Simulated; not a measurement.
Records of electronic-structure calculations.

### Work function of Na(111): what the settings cost and change

The cell holds 11 atoms: 11 Na. Its edges and angles: a = 5.982 Å, b = 5.982 Å, c = 30.211 Å, α = 90.0°, β = 90.0°, γ = 60.0°. Vacuum lies along c.

```xyz
11
Lattice="5.9821 0.0000 0.0000 2.9911 5.1807 0.0000 0.0000 0.0000 30.2110" Properties=species:S:1:pos:R:3
Na    5.9821    3.4538    9.0000
Na    0.0000    0.0000   10.2211
Na    2.9911    1.7269   11.4422
Na    5.9821    3.4538   12.6633
Na    0.0000    0.0000   13.8844
Na    2.9911    1.7269   15.1055
Na    5.9821    3.4538   16.3266
Na    0.0000    0.0000   17.5477
Na    2.9911    1.7269   18.7688
Na    5.9821    3.4538   19.9899
Na    0.0000    0.0000   21.2110
```

- method: plane-wave DFT, PBE, built-in PAW
- program: unnamed code
- settings of one run: metal Na, face 111, setting cutoff 200 eV
- cost: 13 runs, 14 min in all on 2 threads of Arm Neoverse N1, shared host (the runs of this entry)
- notes: The program’s warnings: cutoff below recommended, vacuum density over bound and xc potential rough in thin density. Against the finest mesh, 12 points along a, the coarser ones are off by +0.47 (1), +0.11 (3) and +0.03 (5) eV. The ladder’s slabs use the tabulated experimental lattice constant (two decimals; a low-temperature value for the alkali metals).
- work function, cutoff 420 eV: 2.582 eV
- work function, cutoff 600 eV: 2.582 eV
- work function, mesh 1x1: 3.047 eV
- work function, methfessel_paxton smearing 0.2 eV: 2.534 eV

The run at the highest cutoff gives 2.58 eV, and the settings tried spread the value from 2.53 to 3.05 eV. Against 600 eV, a cutoff of 200 eV is off by +0.089 eV.

[Logs are printed without paths, hosts, clocks, repeated set-up lines and the standing remarks that a program may print on its own settings, such as how far it seeks lower states.]

[Hosts, paths, dates, database ids (printed as entryN), source tags and the programs' standing remarks are cut or masked in the printed files.]

[Maps of the electrostatic potential energy from the program leave out the sawtooth potential of an applied field or a dipole correction, so their vacuum need not be flat; planar profiles and work functions include it.]
